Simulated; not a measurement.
# Thickness series of a TaN/AlN/TaC junction, part 7 of 7

Wanted: T(E), the conductance and its decay constant for TaN/AlN/TaC. The lower electrode is TaN rock salt(111), the upper one TaC rock salt(111); the barrier is AlN zinc blende(111) (whole bilayers). In the first transport cell, after relaxation, the nearest pair of electrode and barrier is Ta–N at 2.06 Å, along the normal, at the lower face and C–Al at 1.99 Å, along the normal, at the upper one. All share a net of side 3.118 Å, which strains the lower electrode by -0.2 %, the upper one by -1.6 % and the barrier by +0.2 %, against typed lattice constants near PBE's. The first steps treat the bulk electrodes alone.

PBE DFT, plane waves, PAW files (the session's first sound run).

So far. Step 12 (Conductance on a fine mesh, atomic planes in the …): G = 4.4e7 S/m² (1/G = 22499 Ω µm²), 0.23 times the step before of this kind. The largest error estimate is 28 %, from the mesh across the current. In the worse lead the potential repeats within 18 meV, which the program lets pass, though it still puts 11 % of error on the junction's conductance through them. Step 14 (Fit against thickness): From the end points alone, β = ln(2.52e+13 / 4.44e+07) / 17.79 Å = 13.25 / 17.79 Å = 0.74 Å⁻¹.

### Step 16. A repeat with changed settings, 34 atoms

This step: PBE DFT, plane waves, PAW files; ballistic transmission by layer matching between semi-infinite leads; changed: scf.mixing.algorithm = "msr1", scf.mixing.beta = 0.9, scf.mixing.ndim = 2, accuracy = "medium".

System of this step: TaN/AlN/TaC. The cell holds 34 atoms: 15 Ta, 9 N, 2 Al and 8 C. Its edges and angles: a = 3.118 Å, b = 3.118 Å, c = 57.222 Å, α = 90.0°, β = 90.0°, γ = 120.0°. Regions: left electrode, 15 atoms (8 Ta and 7 N); barrier, 4 atoms (2 N and 2 Al); right electrode, 15 atoms (8 C and 7 Ta). Vacuum lies along c.

This run repeats an earlier one, its twin (the conductance run, 4 atomic planes between the electrodes), with four settings changed (scf.mixing.algorithm, scf.mixing.beta, scf.mixing.ndim, accuracy; files written aside). It is meant to test how the run responds to these settings. Where the input is shown as a difference, that is against the step before, not the twin.

input.yaml

```yaml
crystal:
  lattice:
    - [3.118, 0.0, 0.0]
    - [-1.559, 2.700267209, 0.0]
    - [0.0, 0.0, 57.2215771781]
  atoms:
    - { symbol: Ta, position: [0.33333333, 0.66666667, 0.1223314761] }
    - { symbol: "N", position: [0.66666667, 0.33333333, 0.1446454416] }
    - { symbol: Ta, position: [0.0, 0.0, 0.1669594072] }
    - { symbol: "N", position: [0.33333333, 0.66666667, 0.1892733727] }
    - { symbol: Ta, position: [0.66666667, 0.33333333, 0.2115873383] }
    - { symbol: "N", position: [0.0, 0.0, 0.2339013038] }
    - { symbol: Ta, position: [0.33333333, 0.66666667, 0.2562152694] }
    - { symbol: "N", position: [0.66666667, 0.33333333, 0.278529235] }
    - { symbol: Ta, position: [0.0, 0.0, 0.3008432005] }
    - { symbol: "N", position: [0.33333333, 0.66666667, 0.3231571661] }
    - { symbol: Ta, position: [0.66666667, 0.33333333, 0.3454711316] }
    - { symbol: "N", position: [0.0, 0.0, 0.3677850972] }
    - { symbol: Ta, position: [0.33333333, 0.66666667, 0.3900990627] }
    - { symbol: "N", position: [0.66666667, 0.33333333, 0.4124130283] }
    - { symbol: Ta, position: [0.0, 0.0, 0.4362100281] }
    - { symbol: "N", position: [0.0, 0.0, 0.4721604889] }
    - { symbol: Al, position: [0.33333333, 0.66666667, 0.4827613632] }
    - { symbol: "N", position: [0.33333333, 0.66666667, 0.5158411848] }
    - { symbol: Al, position: [0.66666667, 0.33333333, 0.5273396816] }
    - { symbol: C, position: [0.66666667, 0.33333333, 0.5620989337] }
    - { symbol: Ta, position: [0.0, 0.0, 0.5809877335] }
    - { symbol: C, position: [0.33333333, 0.66666667, 0.6038093327] }
    - { symbol: Ta, position: [0.66666667, 0.33333333, 0.626630932] }
    - { symbol: C, position: [0.0, 0.0, 0.6494525313] }
    - { symbol: Ta, position: [0.33333333, 0.66666667, 0.6722741305] }
    - { symbol: C, position: [0.66666667, 0.33333333, 0.6950957298] }
    - { symbol: Ta, position: [0.0, 0.0, 0.7179173291] }
    - { symbol: C, position: [0.33333333, 0.66666667, 0.7407389283] }
    - { symbol: Ta, position: [0.66666667, 0.33333333, 0.7635605276] }
    - { symbol: C, position: [0.0, 0.0, 0.7863821269] }
    - { symbol: Ta, position: [0.33333333, 0.66666667, 0.8092037261] }
    - { symbol: C, position: [0.66666667, 0.33333333, 0.8320253254] }
    - { symbol: Ta, position: [0.0, 0.0, 0.8548469247] }
    - { symbol: C, position: [0.33333333, 0.66666667, 0.8776685239] }
kpoints:
  mp_grid: { grid: [12, 12, 1] }
scf:
  occupations: { method: fermi_dirac, width: 0.1 }
  max_iter: 150
  mixing: { algorithm: msr1, beta: 0.9, ndim: 2 }
hamiltonian:
  xc: pbe
output:
  transmission:
    kmesh: [30, 30]
    e_range: [-0.26, 0.27]
    de: 0.0375
    leads: [[6, 8], [26, 28]]
accuracy: medium
```

The run is started by

```console
$ dft run input.yaml --threads 4 --pin off --max-ram 12288MiB --backend cpu --events-out ev --progress --plain --runs-dir out
```

Numbers of over 12 decimals in the logs are rounded to 6 here.

Output:

```text
[...]
Crystal: 34 atoms, lattice volume = 481.773 Å³
Basis set: ecut = 420 eV, 9359 PW (Γ)
Bands: 173, of which v1, the nominal top of the filled ones, is band 139 counted from 1 (138 counted from 0)
Symmetry: 6 space group operations
[...]
k-points: 19 of 144 (time reversal used)
[...]
SCF iter   1: F=—  HF=-155541.894302 eV  |F-HF|=—  |Δ(HF+E_count)|=         —  Δρ=1.49e-2  dr2=7.93e1  ethr=1.77e-3  ⟨swp⟩=8.2  Hψ=15850  notcnv=0  defer=6
[...]
SCF iter  11: F=-155541.241631 eV  HF=-155541.241631 eV  |F-HF|=6.33e-8  |Δ(HF+E_count)|=   2.74e-8  Δρ=2.35e-6  dr2=8.55e-8  ethr=3.60e-11  ⟨swp⟩=11.4  Hψ=12366  notcnv=0
SCF 1 converged in 11 iterations: F = -155541.241631 eV  dr2 = 8.55e-8
[...]
transmission: 413 of 4095 steps passed
transmission: 826 of 4095 steps passed
[...]
transmission: 4095 of 4095 steps passed
SCF converged after 11 iterations
Free energy (F): -155541.241631 eV
[...]
Internal energy: -155540.792635 eV  (E = F + TS)
E sigma→0 (E₀):  -155541.017133 eV
Entropy (-TS):   -0.448996 eV (-13.206 meV/atom)
Fermi energy:    13.364095 eV
[...]
--- Band table (eV; the first three rows and the last of 19) ---
  k-point 0: bands = [... 135 lower, 12.3851, 12.8454, 12.9207, 13.0030, 13.0030, 13.0596, 13.0596, 13.0961, ... 30 higher]
  k-point 1: bands = [... 135 lower, 12.5277, 12.5914, 12.6189, 12.6577, 12.8468, 13.0937, 13.1784, 13.2256, ... 30 higher]
  k-point 2: bands = [... 135 lower, 12.5818, 12.5944, 12.7231, 12.8645, 13.1033, 13.1777, 13.2059, 13.2709, ... 30 higher]
  k-point 18: bands = [... 135 lower, 13.0999, 13.1425, 13.5215, 13.8514, 13.8974, 14.0323, 14.3280, 14.3284, ... 30 higher]
--- Transmission ---
  basis      : 73 plane waves across, 45 finite elements along
  points     : 91, standing for a mesh of 30 x 30
[...]
filled         : 16.2 meV under the level at which it is neutral
    channels       : 1.846667e0 a spin
[...]
slowest decay  : 0.0274 /Å at (0.3333, 0.3333)
[...]
filled         : 19.2 meV under the level at which it is neutral
    channels       : 1.233333e0 a spin
[...]
slowest decay  : 0.1463 /Å at (0.3333, 0.3000)
  junction   : crystal 0 to crystal 1, 17.09 to 40.96 Å
    transmission   : 2.759419e-2 a spin
[...]
resistance     : 3.8908e-2 Ω µm² beyond half of each lead's own
```

It took 3.3 min on 4 threads of Intel Xeon Platinum 8259CL at 2.50GHz (Skylake/Cascade Lake), shared host; peak memory 2.5 GiB; 11 min of CPU time.

This step gave:

| Property | Result |
| --- | --- |
| free energy | -155541.2416 eV |
| Fermi energy | 13.36 eV |
| transmission at the Fermi level (a spin, zone mean) | 0.02759 |
| potential step in the lower lead | 17.8 meV |
| potential step in the upper lead | 17.2 meV |
| junction conductance | 2.52e13 S/m² |
| error estimates by source, in the log's order | 0.7, 0, 16, 23.6, 3.7 % |
| resistance-area product beyond the leads | 0.03891 Ω um² |

One spin. Transmission, zone mean against energy, zero at the Fermi level:

```
energy (eV)  transmission, zone mean
     -0.260                   0.0153
     -0.223                   0.0167
     -0.185                   0.0189
     -0.147                   0.0208
     -0.110                   0.0210
     -0.072                   0.0247
     -0.035                   0.0257
      0.003                   0.0276
      0.040                   0.0285
      0.077                   0.0319
      0.115                   0.0375
      0.152                   0.0432
      0.190                   0.0435
      0.228                   0.0439
      0.265                   0.0349
```

One spin. Open channels, zone mean against energy, zero at the Fermi level:

```
energy (eV)  lower lead  upper lead
     -0.260        1.83        1.15
     -0.223        1.83        1.15
     -0.185        1.85        1.17
     -0.147        1.82        1.15
     -0.110        1.85        1.18
     -0.072        1.82        1.21
     -0.035        1.82        1.22
      0.003        1.85        1.23
      0.040        1.79        1.23
      0.077        1.85        1.25
      0.115        1.82        1.26
      0.152        1.81        1.27
      0.190        1.86        1.27
      0.228        1.84        1.27
      0.265        1.86        1.29
```

Transmission over k1 and k2. At 0.0025 eV from the Fermi level.

Values, 12 rows by 16 columns, each cell a mean:
```
0.022 0.076 0.135 0.015 0.009 0.010 0.067 0.105 0.055 0.020 0.041 0.029 0.006 0.010 0.046 0.021
0.101 0.131 0.102 0.014 0.009 0.012 0.007 0.042 0.122 0.110 0.085 0.027 0.003 0.001 0.012 0.031
0.010 0.008 0.005 0.004 0.003 0.003 0.003 0.002 0.003 0.004 0.008 0.010 0.008 0.003 0.002 0.007
0.018 0.010 0.012 0.004 0.001 0.001 0.000 0.001 0.001 0.002 0.008 0.013 0.010 0.019 0.048 0.033
0.096 0.047 0.008 0.004 0.001 0.001 0.004 0.009 0.005 0.001 0.002 0.005 0.007 0.052 0.098 0.020
0.019 0.130 0.074 0.007 0.001 0.001 0.006 0.029 0.029 0.010 0.001 0.001 0.004 0.054 0.148 0.023
0.014 0.041 0.135 0.014 0.003 0.001 0.001 0.010 0.025 0.016 0.002 0.001 0.002 0.007 0.075 0.102
0.075 0.041 0.096 0.014 0.010 0.007 0.002 0.001 0.003 0.002 0.001 0.001 0.002 0.007 0.011 0.037
0.009 0.020 0.011 0.009 0.010 0.012 0.006 0.002 0.001 0.001 0.001 0.001 0.002 0.006 0.013 0.008
0.017 0.005 0.001 0.002 0.008 0.017 0.022 0.026 0.013 0.004 0.005 0.004 0.005 0.016 0.026 0.022
0.070 0.041 0.010 0.002 0.012 0.062 0.093 0.120 0.140 0.048 0.011 0.013 0.007 0.055 0.180 0.120
0.011 0.025 0.070 0.012 0.010 0.048 0.050 0.013 0.029 0.078 0.069 0.012 0.010 0.051 0.109 0.022
```
Columns: k1 (b1) from -0.5 to 0.467; rows upwards: k2 (b2) from -0.5 to 0.467.

The conductance is 2.5e13 S/m² against 2.5e13 S/m² in the twin: no change within 1 %.

### Step 17. Outcome

| Item | Value |
| --- | --- |
| 1/G at 7.2 Å gap | 0.0396 Ω um² |
| 1/G at 25.0 Å gap | 22499 Ω um² |
| decay constant β | 0.74 Å⁻¹ |

A fit of ln G against d gives β = 0.74 Å⁻¹, and step by step the slopes are 0.97, 0.80, 0.78, 0.59, 0.72 and 0.57 Å⁻¹. They differ by more than a fifth, so the fit is an average; how much of this is a real bend and how much error of the runs wasn't traced. At the Fermi level the layers of the barrier in the wide-window run (6 planes) hold from 0.0054 to 0.069 states an eV and atom. The program's largest error estimate on these conductances is 28 %, from the mesh across the current, in the run that gave 4.4e7 S/m². No spin-orbit coupling, phonons, disorder or image charges enter; the interfaces are ordered, one cell wide and lattice-matched by strain. Semilocal gaps are too small, which can bring a band edge of the barrier nearer to the Fermi level than it is.

[Logs are printed without paths, hosts, clocks, repeated set-up lines and the standing remarks that a program may print on its own settings, such as how far it seeks lower states.]

[Hosts, paths, dates, database ids (printed as entryN), source tags and the programs' standing remarks are cut or masked in the printed files.]
